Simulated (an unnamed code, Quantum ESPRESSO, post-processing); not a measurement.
Records of electronic-structure calculations.

Ge chain with one atom pushed 1.0 Å aside at constant bond length: ballistic transmission. The cell holds 11 atoms: 11 Ge. Its edges and angles: a = 7.500 Å, b = 7.500 Å, c = 25.403 Å, α = 90.0°, β = 90.0°, γ = 90.0°. Regions: left lead, 5 atoms (5 Ge); channel, 1 atom (1 Ge); right lead, 5 atoms (5 Ge). Vacuum lies along a and b. The structure is stacked along c, and the current runs across the ab planes. The calculation used plane-wave DFT, PBE, GBRV ultrasoft pseudopotentials (and 3 further levels or steps) in Quantum ESPRESSO 7.5, the unnamed code and post-processing, with cutoff 34 Ry, smearing, Marzari-Vanderbilt smearing, smearing width 0.01 Ry, SCF threshold 1.00e-7 Ry, gbrv-pbe-1.5 potentials, 1×1×3 k-mesh, mpi ranks 2, pools 1, omp threads 1 in one of its runs. The conductance from T at the Fermi level, a cell (G₀ = 2e²/h) is 2.74 G₀, the lead channels per spin are 3.00 and the the same conductance by the unnamed code is 2.73 G₀. The junction conducts 2.74 G₀ a cell at the Fermi level (PBE, GBRV ultrasoft). At the Fermi level the junction passes 91 % of what the leads offer, nearly all. The geometry is as built, not relaxed, and the leads are short.

```xyz
11
Lattice="7.5000 0.0000 0.0000 0.0000 7.5000 0.0000 0.0000 0.0000 25.4032" Properties=species:S:1:pos:R:3
Ge    3.7500    3.7500    0.0000
Ge    3.7500    3.7500    2.3500
Ge    3.7500    3.7500    4.7000
Ge    3.7500    3.7500    7.0500
Ge    3.7500    3.7500    9.4000
Ge    4.7500    3.7500   11.5266
Ge    3.7500    3.7500   13.6532
Ge    3.7500    3.7500   16.0032
Ge    3.7500    3.7500   18.3532
Ge    3.7500    3.7500   20.7032
Ge    3.7500    3.7500   23.0532
```

Measured cost of this study's runs, whether or not they are used above (PBE, Ge, 11 atoms), on shared hosts:

| program | run | k-mesh | cutoff | hardware | wall time |
| --- | --- | --- | --- | --- | --- |
| unnamed code | SCF and transmission | 1×1×4 | 420 eV | 2 threads of Arm Neoverse V2 | 41 s |

Each time is that of one step. Some steps read the files of earlier runs, which need not all be listed here.

[Logs are printed without paths, hosts, clocks, repeated set-up lines and the standing remarks that a program may print on its own settings, such as how far it seeks lower states.]

[Hosts, paths, dates, database ids (printed as entryN), source tags and the programs' standing remarks are cut or masked in the printed files.]

[Maps of the electrostatic potential energy from the unnamed code leave out the sawtooth potential of an applied field or a dipole correction, so their vacuum need not be flat; planar profiles and work functions include it.]
